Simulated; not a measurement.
# Sr on Pb(100): change of the work function, part 2 of 5

Aim: the work function of Pb(100) at several coverages of Sr (hollow site), and the dipole that each adsorbate carries.

Plane-wave DFT, PBE, built-in PAW (the session's first sound run).

So far, work function, upper face (eV): step 2 (the clean slab) 3.74.

## 3. The covered slab, k-mesh 3×3×1, coverage 0.111 ML

System of this step: Sr/Pb(100). The cell holds 37 atoms: 36 Pb and 1 Sr. Cell: a = 10.501 Å, b = 10.501 Å, c = 28.134 Å, α = 90.0°, β = 90.0°, γ = 90.0°. Vacuum lies along c.

The clean slab as it ended is repeated in the plane and the adsorbate is set on one face; the cell's size fixes the coverage, and the k-mesh shrinks with it to keep the sampling density about even. Adsorbate and upper layers relax, since the dipole depends on the height.

input.yaml

```yaml
crystal:
  lattice:
    - [10.5005357007, 0.0, 0.0]
    - [0.0, 10.5005357007, 0.0]
    - [0.0, 0.0, 28.1335699067]
  atoms:
    - { symbol: Pb, position: [0.1666666667, 0.1666666667, 0.3199025232] }
    - { symbol: Pb, position: [0.0, 0.0, 0.4078757171] }
    - { symbol: Pb, position: [0.1666666667, 0.1666666667, 0.5042185264] }
    - { symbol: Pb, position: [0.0, 0.0, 0.5881310032] }
    - { symbol: Pb, position: [0.1666666667, 0.5, 0.3199025232] }
    - { symbol: Pb, position: [0.0, 0.3333333333, 0.4078757171] }
    - { symbol: Pb, position: [0.1666666667, 0.5, 0.5042185264] }
    - { symbol: Pb, position: [0.0, 0.3333333333, 0.5881310032] }
    - { symbol: Pb, position: [0.1666666667, 0.8333333333, 0.3199025232] }
    - { symbol: Pb, position: [0.0, 0.6666666667, 0.4078757171] }
    - { symbol: Pb, position: [0.1666666667, 0.8333333333, 0.5042185264] }
    - { symbol: Pb, position: [0.0, 0.6666666667, 0.5881310032] }
    - { symbol: Pb, position: [0.5, 0.1666666667, 0.3199025232] }
    - { symbol: Pb, position: [0.3333333333, 0.0, 0.4078757171] }
    - { symbol: Pb, position: [0.5, 0.1666666667, 0.5042185264] }
    - { symbol: Pb, position: [0.3333333333, 0.0, 0.5881310032] }
    - { symbol: Pb, position: [0.5, 0.5, 0.3199025232] }
    - { symbol: Pb, position: [0.3333333333, 0.3333333333, 0.4078757171] }
    - { symbol: Pb, position: [0.5, 0.5, 0.5042185264] }
    - { symbol: Pb, position: [0.3333333333, 0.3333333333, 0.5881310032] }
    - { symbol: Pb, position: [0.5, 0.8333333333, 0.3199025232] }
    - { symbol: Pb, position: [0.3333333333, 0.6666666667, 0.4078757171] }
    - { symbol: Pb, position: [0.5, 0.8333333333, 0.5042185264] }
    - { symbol: Pb, position: [0.3333333333, 0.6666666667, 0.5881310032] }
    - { symbol: Pb, position: [0.8333333333, 0.1666666667, 0.3199025232] }
    - { symbol: Pb, position: [0.6666666667, 0.0, 0.4078757171] }
    - { symbol: Pb, position: [0.8333333333, 0.1666666667, 0.5042185264] }
    - { symbol: Pb, position: [0.6666666667, 0.0, 0.5881310032] }
    - { symbol: Pb, position: [0.8333333333, 0.5, 0.3199025232] }
    - { symbol: Pb, position: [0.6666666667, 0.3333333333, 0.4078757171] }
    - { symbol: Pb, position: [0.8333333333, 0.5, 0.5042185264] }
    - { symbol: Pb, position: [0.6666666667, 0.3333333333, 0.5881310032] }
    - { symbol: Pb, position: [0.8333333333, 0.8333333333, 0.3199025232] }
    - { symbol: Pb, position: [0.6666666667, 0.6666666667, 0.4078757171] }
    - { symbol: Pb, position: [0.8333333333, 0.8333333333, 0.5042185264] }
    - { symbol: Pb, position: [0.6666666667, 0.6666666667, 0.5881310032] }
    - { symbol: Sr, position: [0.1666666667, 0.1666666667, 0.6800974768] }
kpoints:
  mp_grid: { grid: [3, 3, 1] }
hamiltonian:
  xc: pbe
scf:
  occupations: { method: fermi_dirac, width: 0.1 }
  convergence: { dr2_threshold: 1.0e-08 }
efield:
  axis: 3
  dipole_correction: true
  ramp_position: 0.97
  ramp_width: 0.06
relax:
  f_tol: 0.02
  max_steps: 60
  constraints:
    - { sites: [0, 1, 4, 5, 8, 9, 12, 13, 16, 17, 20, 21, 24, 25, 28, 29, 32, 33] }
output:
  bader: true
  write_potential: true
  write_density: true
  volumetric_format: npy
```

Launch:

```sh
$ dft run input.yaml --threads 4 --pin off --max-ram 12288MiB --backend cpu --events-out ev --progress --plain --runs-dir out
```

Numbers of over 12 decimals in the logs are rounded to 6 here.

The program printed:

```text
[...]
Crystal: 37 atoms, lattice volume = 3102.043 Å³
Basis set: ecut = 420 eV, 60731 PW (Γ), exchange–correlation on 144×144×384 points (8 copies of the dense FFT grid, shifted against one another)
Bands: 309, of which v1, the nominal top of the filled ones, is band 257 counted from 1 (256 counted from 0)
Symmetry: 8 space group operations
[...]
k-points: 3 of 9
[...]
SCF iter   1: F=—  HF=-432171.299132 eV  |F-HF|=—  |Δ(HF+E_count)|=         —  Δρ=1.07e-3  dr2=2.67e-1  ethr=1.77e-3  p=0.658 e·Å  D=3.84e-2 V/Å  ΔV_dip=-1.08 eV  dr2_dipole=2.77e-2  V_vac-E_F(+/−)=2.43/3.51 eV  ⟨swp⟩=23.3  Hψ=4233  notcnv=0  defer=6
[...]
SCF iter  11: F=-432171.306312 eV  HF=-432171.306312 eV  |F-HF|=0.00e0  |Δ(HF+E_count)|=   2.33e-9  Δρ=1.46e-7  dr2=1.48e-9  ethr=1.95e-12  p=0.652 e·Å  D=3.80e-2 V/Å  ΔV_dip=-1.07 eV  dr2_dipole=2.39e-10  V_vac-E_F(+/−)=2.62/3.69 eV  ⟨swp⟩=10.0  Hψ=6657  notcnv=0
SCF 1 converged in 11 iterations: F = -432171.306312 eV  dr2 = 1.48e-9
[...]
relax step   1: F+E_penalty+E_count = -432171.30631231 eV  Δ(F+E_penalty+E_count) = +0.000e0 eV  max|allowed force component| = 5.286e-1 eV/Å  Δτ_max = 0.0000 Å  (11 SCF iters, accepted)
[...]
SCF iter   9: F=-432171.393806 eV  HF=-432171.393806 eV  |F-HF|=4.37e-9  |Δ(HF+E_count)|=   2.34e-8  Δρ=1.68e-7  dr2=1.44e-9  ethr=1.95e-12  p=0.676 e·Å  D=3.95e-2 V/Å  ΔV_dip=-1.11 eV  dr2_dipole=1.06e-10  V_vac-E_F(+/−)=2.57/3.68 eV  ⟨swp⟩=11.3  Hψ=7486  notcnv=0
SCF 2 converged in 9 iterations: F = -432171.393806 eV  dr2 = 1.44e-9
[...]
relax step   2: F+E_penalty+E_count = -432171.39380636 eV  Δ(F+E_penalty+E_count) = -8.749e-2 eV  max|allowed force component| = 3.767e-1 eV/Å  Δτ_max = 0.1530 Å  (9 SCF iters, accepted)
SCF iter   1: F=—  HF=-432171.456465 eV  |F-HF|=—  |Δ(HF+E_count)|=         —  Δρ=9.22e-4  dr2=7.12e-2  ethr=7.68e-5  p=0.676 e·Å  D=3.95e-2 V/Å  ΔV_dip=-1.11 eV  dr2_dipole=3.44e-3  V_vac-E_F(+/−)=2.58/3.69 eV  ⟨swp⟩=14.0  Hψ=3623  notcnv=0  defer=3
[...]
SCF iter   9: F=-432171.447173 eV  HF=-432171.447173 eV  |F-HF|=1.16e-10  |Δ(HF+E_count)|=   7.80e-9  Δρ=1.48e-7  dr2=3.43e-9  ethr=1.95e-12  p=0.689 e·Å  D=4.02e-2 V/Å  ΔV_dip=-1.13 eV  dr2_dipole=1.42e-9  V_vac-E_F(+/−)=2.55/3.68 eV  ⟨swp⟩=10.0  Hψ=7354  notcnv=0
SCF 3 converged in 9 iterations: F = -432171.447173 eV  dr2 = 3.43e-9
relax step   3: F+E_penalty+E_count = -432171.44717255 eV  Δ(F+E_penalty+E_count) = -5.337e-2 eV  max|allowed force component| = 6.496e-2 eV/Å  Δτ_max = 0.1974 Å  (9 SCF iters, accepted)
[...]
relax step   4: F+E_penalty+E_count = -432171.46351323 eV  Δ(F+E_penalty+E_count) = -1.634e-2 eV  max|allowed force component| = 2.543e-2 eV/Å  Δτ_max = 0.1229 Å  (9 SCF iters, accepted)
SCF iter   1: F=—  HF=-432171.464854 eV  |F-HF|=—  |Δ(HF+E_count)|=         —  Δρ=1.80e-4  dr2=2.18e-3  ethr=6.46e-6  p=0.675 e·Å  D=3.94e-2 V/Å  ΔV_dip=-1.11 eV  dr2_dipole=2.13e-5  V_vac-E_F(+/−)=2.57/3.68 eV  ⟨swp⟩=9.0  Hψ=2463  notcnv=0  defer=6
[...]
SCF iter   7: F=-432171.464492 eV  HF=-432171.464492 eV  |F-HF|=3.38e-9  |Δ(HF+E_count)|=   1.43e-8  Δρ=3.12e-7  dr2=8.53e-9  ethr=1.95e-12  p=0.669 e·Å  D=3.90e-2 V/Å  ΔV_dip=-1.10 eV  dr2_dipole=1.67e-9  V_vac-E_F(+/−)=2.58/3.68 eV  ⟨swp⟩=12.0  Hψ=7576  notcnv=0
SCF 5 converged in 7 iterations: F = -432171.464492 eV  dr2 = 8.53e-9
relax step   5: F+E_penalty+E_count = -432171.46449184 eV  Δ(F+E_penalty+E_count) = -9.786e-4 eV  max|allowed force component| = 1.778e-2 eV/Å  Δτ_max = 0.0250 Å  (7 SCF iters, accepted)
NSCF: frozen V_eff on 3 k-points
[...]
WARN: The output density's exchange-correlation potential varies sharply where the density is thin. Do not read a vacuum level from v_tot or v_xc, or from such a field of the output density. On a cell that repeats whose density bears no net charge and no dipole along the vacuum's axis use v_es (v_loc + v_h of the components); under efield.dipole_correction with no amplitude use v_es + v_field, which holds any externa [...]
SCF converged after 7 iterations
Free energy (F): -432171.464492 eV
[...]
Internal energy: -432170.759089 eV  (E = F + TS)
E sigma→0 (E₀):  -432171.111790 eV
Entropy (-TS):   -0.705403 eV (-19.065 meV/atom)
Fermi energy:    2.025222 eV
Dipole field:    D = 0.039017 V/Å  (p = 0.668875 e·Å, saw-weighted, corrected)
Work function:   Φ+ = 2.5788 eV   Φ− = 3.6765 eV
[...]
--- Forces (eV/Å), atoms counted from 1 ---
  atom   1  Pb    -0.00000000     0.00000000     0.19453351
  atom   2  Pb     0.01150599     0.01150599    -0.18857237
  atom   3  Pb    -0.00000000     0.00000000     0.01778213
  atom   4  Pb     0.00561189     0.00561189    -0.01024134
  atom   5  Pb     0.00000000     0.01325857     0.20501453
  atom   6  Pb     0.01150599    -0.01150599    -0.18857237
  atom   7  Pb     0.00000000    -0.00447872     0.01330385
  atom   8  Pb     0.00561189    -0.00561189    -0.01024134
  atom   9  Pb     0.00000000    -0.01325857     0.20501453
  atom  10  Pb    -0.02464488     0.00000000    -0.22144881
  atom  11  Pb     0.00000000     0.00447872     0.01330385
  atom  12  Pb     0.00215691     0.00000000    -0.01089362
  atom  13  Pb     0.01325857     0.00000000     0.20501453
  atom  14  Pb    -0.01150599     0.01150599    -0.18857237
  atom  15  Pb    -0.00447872     0.00000000     0.01330385
  atom  16  Pb    -0.00561189     0.00561189    -0.01024134
  atom  17  Pb    -0.00161475    -0.00161475     0.21552856
  atom  18  Pb    -0.01150599    -0.01150599    -0.18857237
  atom  19  Pb    -0.00413038    -0.00413038     0.00787166
  atom  20  Pb    -0.00561189    -0.00561189    -0.01024134
  atom  21  Pb    -0.00161475     0.00161475     0.21552856
  atom  22  Pb     0.02464488     0.00000000    -0.22144881
  atom  23  Pb    -0.00413038     0.00413038     0.00787166
  atom  24  Pb    -0.00215691     0.00000000    -0.01089362
  atom  25  Pb    -0.01325857     0.00000000     0.20501453
  atom  26  Pb     0.00000000    -0.02464488    -0.22144881
  atom  27  Pb     0.00447872     0.00000000     0.01330385
  atom  28  Pb     0.00000000     0.00215691    -0.01089362
  atom  29  Pb     0.00161475    -0.00161475     0.21552856
  atom  30  Pb     0.00000000     0.02464488    -0.22144881
  atom  31  Pb     0.00413038    -0.00413038     0.00787166
  atom  32  Pb     0.00000000    -0.00215691    -0.01089362
  atom  33  Pb     0.00161475     0.00161475     0.21552856
  atom  34  Pb    -0.00000000     0.00000000    -0.23823732
  atom  35  Pb     0.00413038     0.00413038     0.00787166
  atom  36  Pb     0.00000000     0.00000000    -0.01026678
  atom  37  Sr     0.00000000     0.00000000    -0.00599971
  max |Σ_I F_I| component: 6.17e-5 eV/Å
--- Band table (eV) ---
  k-point 0: bands = [... 253 lower, 1.0973, 1.4197, 1.5361, 1.5607, 1.5607, 1.5634, 1.5634, 1.5687, ... 48 higher]
  k-point 1: bands = [... 253 lower, 1.5722, 1.6041, 2.0011, 2.0379, 2.0562, 2.0605, 2.1070, 2.2431, ... 48 higher]
  k-point 2: bands = [... 253 lower, 1.7758, 1.9861, 2.0877, 2.1473, 2.2555, 2.3760, 2.4613, 2.5043, ... 48 higher]
--- Relaxed structure (5 steps of the walk, 5 accepted, 0 SCFs on fresh bases) ---
  F+E_penalty+E_count = -432171.46449184 eV   max|allowed force component| = 1.778e-2 eV/Å
  atoms:
    - { symbol: Pb, position: [0.166667, 0.166667, 0.319903] }
    - { symbol: Pb, position: [1.6666659794015235e-11, 1.6666659794015235e-11, 0.407876] }
    - { symbol: Pb, position: [0.166667, 0.166667, 0.511062] }
    - { symbol: Pb, position: [-0.010298, -0.010298, 0.588100] }
    - { symbol: Pb, position: [0.166667, 0.500000, 0.319903] }
    - { symbol: Pb, position: [1.6666659794015235e-11, 0.333333, 0.407876] }
    - { symbol: Pb, position: [0.166667, 0.501122, 0.505113] }
    - { symbol: Pb, position: [-0.010298, 0.343631, 0.588100] }
    - { symbol: Pb, position: [0.166667, 0.833333, 0.319903] }
    - { symbol: Pb, position: [1.6666659794015235e-11, 0.666667, 0.407876] }
    - { symbol: Pb, position: [0.166667, 0.832211, 0.505113] }
    - { symbol: Pb, position: [-6.819228344227543e-5, 0.666667, 0.589802] }
    - { symbol: Pb, position: [0.500000, 0.166667, 0.319903] }
    - { symbol: Pb, position: [0.333333, 1.6666659794015235e-11, 0.407876] }
    - { symbol: Pb, position: [0.501122, 0.166667, 0.505113] }
    - { symbol: Pb, position: [0.343631, -0.010298, 0.588100] }
    - { symbol: Pb, position: [0.500000, 0.500000, 0.319903] }
    - { symbol: Pb, position: [0.333333, 0.333333, 0.407876] }
    - { symbol: Pb, position: [0.501928, 0.501928, 0.504408] }
    - { symbol: Pb, position: [0.343631, 0.343631, 0.588100] }
    - { symbol: Pb, position: [0.500000, 0.833333, 0.319903] }
    - { symbol: Pb, position: [0.333333, 0.666667, 0.407876] }
    - { symbol: Pb, position: [0.501928, 0.831406, 0.504408] }
    - { symbol: Pb, position: [0.333402, 0.666667, 0.589802] }
    - { symbol: Pb, position: [0.833333, 0.166667, 0.319903] }
    - { symbol: Pb, position: [0.666667, 1.6666659794015235e-11, 0.407876] }
    - { symbol: Pb, position: [0.832211, 0.166667, 0.505113] }
    - { symbol: Pb, position: [0.666667, -6.819228344227543e-5, 0.589802] }
    - { symbol: Pb, position: [0.833333, 0.500000, 0.319903] }
    - { symbol: Pb, position: [0.666667, 0.333333, 0.407876] }
    - { symbol: Pb, position: [0.831406, 0.501928, 0.504408] }
    - { symbol: Pb, position: [0.666667, 0.333402, 0.589802] }
    - { symbol: Pb, position: [0.833333, 0.833333, 0.319903] }
    - { symbol: Pb, position: [0.666667, 0.666667, 0.407876] }
    - { symbol: Pb, position: [0.831406, 0.831406, 0.504408] }
    - { symbol: Pb, position: [0.666667, 0.666667, 0.589435] }
    - { symbol: Sr, position: [0.166667, 0.166667, 0.663165] }
--- Bader charges: 37 sites ---
  site symbol  charge [e]  shift [e]
     0     Pb     -0.0057     0.0000
     1     Pb      0.0052     0.0000
     2     Pb      0.0164     0.0000
     3     Pb     -0.3040     0.0000
     4     Pb     -0.0037     0.0000
     5     Pb      0.0052     0.0000
     6     Pb      0.0332     0.0000
     7     Pb     -0.3040     0.0000
     8     Pb     -0.0037     0.0000
     9     Pb     -0.0011     0.0000
    10     Pb      0.0332     0.0000
    11     Pb     -0.0261     0.0000
    12     Pb     -0.0037     0.0000
    13     Pb      0.0052     0.0000
    14     Pb      0.0332     0.0000
    15     Pb     -0.3040     0.0000
    16     Pb     -0.0019     0.0000
    17     Pb      0.0052     0.0000
    18     Pb      0.0282     0.0000
    19     Pb     -0.3040     0.0000
    20     Pb     -0.0019     0.0000
    21     Pb     -0.0011     0.0000
    22     Pb      0.0282     0.0000
    23     Pb     -0.0261     0.0000
    24     Pb     -0.0037     0.0000
    25     Pb     -0.0011     0.0000
    26     Pb      0.0332     0.0000
    27     Pb     -0.0261     0.0000
    28     Pb     -0.0019     0.0000
    29     Pb     -0.0011     0.0000
    30     Pb      0.0282     0.0000
    31     Pb     -0.0261     0.0000
    32     Pb     -0.0019     0.0000
    33     Pb     -0.0249     0.0000
    34     Pb      0.0282     0.0000
    35     Pb     -0.0244     0.0000
    36     Sr      1.1203     0.0000
  estimated error of the sums over rays = 4.3e-4 e
```

Wall time 15 min (4 threads of Arm Neoverse V1, shared host); peak memory 8.7 GiB.

The steps of the relaxation:

```tsv
step	energy less that of the first step (eV)	largest force component (eV/Å)
1	0.0000	0.5286
2	-0.0875	0.3767
3	-0.1409	0.0650
4	-0.1572	0.0254
5	-0.1582	0.0178
```

The run keeps the 8 symmetry operations that it works with, so distortions that break them were not tested.

The atoms that moved most (Å):

```tsv
atom	dx	dy	dz	length
Sr37	0.000	0.000	-0.476	0.476
Pb3	0.000	0.000	0.193	0.193
Pb4	-0.108	-0.108	-0.001	0.153
Pb8	-0.108	0.108	-0.001	0.153
Pb16	0.108	-0.108	-0.001	0.153
Pb20	0.108	0.108	-0.001	0.153
Pb28	0.000	-0.001	0.047	0.047
Pb12	-0.001	0.000	0.047	0.047
```

Final coordinates:

```
Pb Sr
1.0
    10.50054    0.00000    0.00000
     0.00000   10.50054    0.00000
     0.00000    0.00000   28.13357
Pb Sr
36 1
Direct
  0.16667 0.16667 0.31990
  0.00000 0.00000 0.40788
  0.16667 0.16667 0.51106
  0.98970 0.98970 0.58810
  0.16667 0.50000 0.31990
  0.00000 0.33333 0.40788
  0.16667 0.50112 0.50511
  0.98970 0.34363 0.58810
  0.16667 0.83333 0.31990
  0.00000 0.66667 0.40788
  0.16667 0.83221 0.50511
  0.99993 0.66667 0.58980
  0.50000 0.16667 0.31990
  0.33333 0.00000 0.40788
  0.50112 0.16667 0.50511
  0.34363 0.98970 0.58810
  0.50000 0.50000 0.31990
  0.33333 0.33333 0.40788
  0.50193 0.50193 0.50441
  0.34363 0.34363 0.58810
  0.50000 0.83333 0.31990
  0.33333 0.66667 0.40788
  0.50193 0.83141 0.50441
  0.33340 0.66667 0.58980
  0.83333 0.16667 0.31990
  0.66667 0.00000 0.40788
  0.83221 0.16667 0.50511
  0.66667 0.99993 0.58980
  0.83333 0.50000 0.31990
  0.66667 0.33333 0.40788
  0.83141 0.50193 0.50441
  0.66667 0.33340 0.58980
  0.83333 0.83333 0.31990
  0.66667 0.66667 0.40788
  0.83141 0.83141 0.50441
  0.66667 0.66667 0.58943
  0.16667 0.16667 0.66316
```

This step gave:

* energy at zero smearing: -432171.1118 eV
* work function, upper face: 2.579 eV
* work function, lower face: 3.677 eV
* dipole along the normal: 0.6689 e·Å
* step between the vacuum levels: -1.098 eV

Running mean over 2.475 Å of the planar mean; the ramp of the sawtooth is left out. Table of electron's electrostatic potential energy less the Fermi level by z:

```tsv
z (Å)	electron's electrostatic potential energy less the Fermi level (eV)
4	3.68
5	3.67
6	3.57
7	2.51
8	-2.34
9	-5.36
10	-5.57
11	-5.56
12	-5.01
13	-4.25
14	-5.45
15	-6.20
16	-6.06
17	-5.10
18	-1.38
19	1.45
20	2.12
21	2.52
22	2.57
23	2.58
24	2.58
25	2.58
```

The relaxation took 5 steps and lowered the energy by 0.16 eV; the largest force on the free atoms ends at 0.018 eV/Å.

The covered face has 2.58 eV, -1.16 eV against the clean one; the bare back face has moved by -0.05 eV, a measure of how thin the slab is.

(Continued in part 3 of 5.)

[Logs are printed without paths, hosts, clocks, repeated set-up lines and the standing remarks that a program may print on its own settings, such as how far it seeks lower states.]

[Hosts, paths, dates, database ids (printed as entryN), source tags and the programs' standing remarks are cut or masked in the printed files.]

[Maps of the electrostatic potential energy from the program leave out the sawtooth potential of an applied field or a dipole correction, so their vacuum need not be flat; planar profiles and work functions include it.]
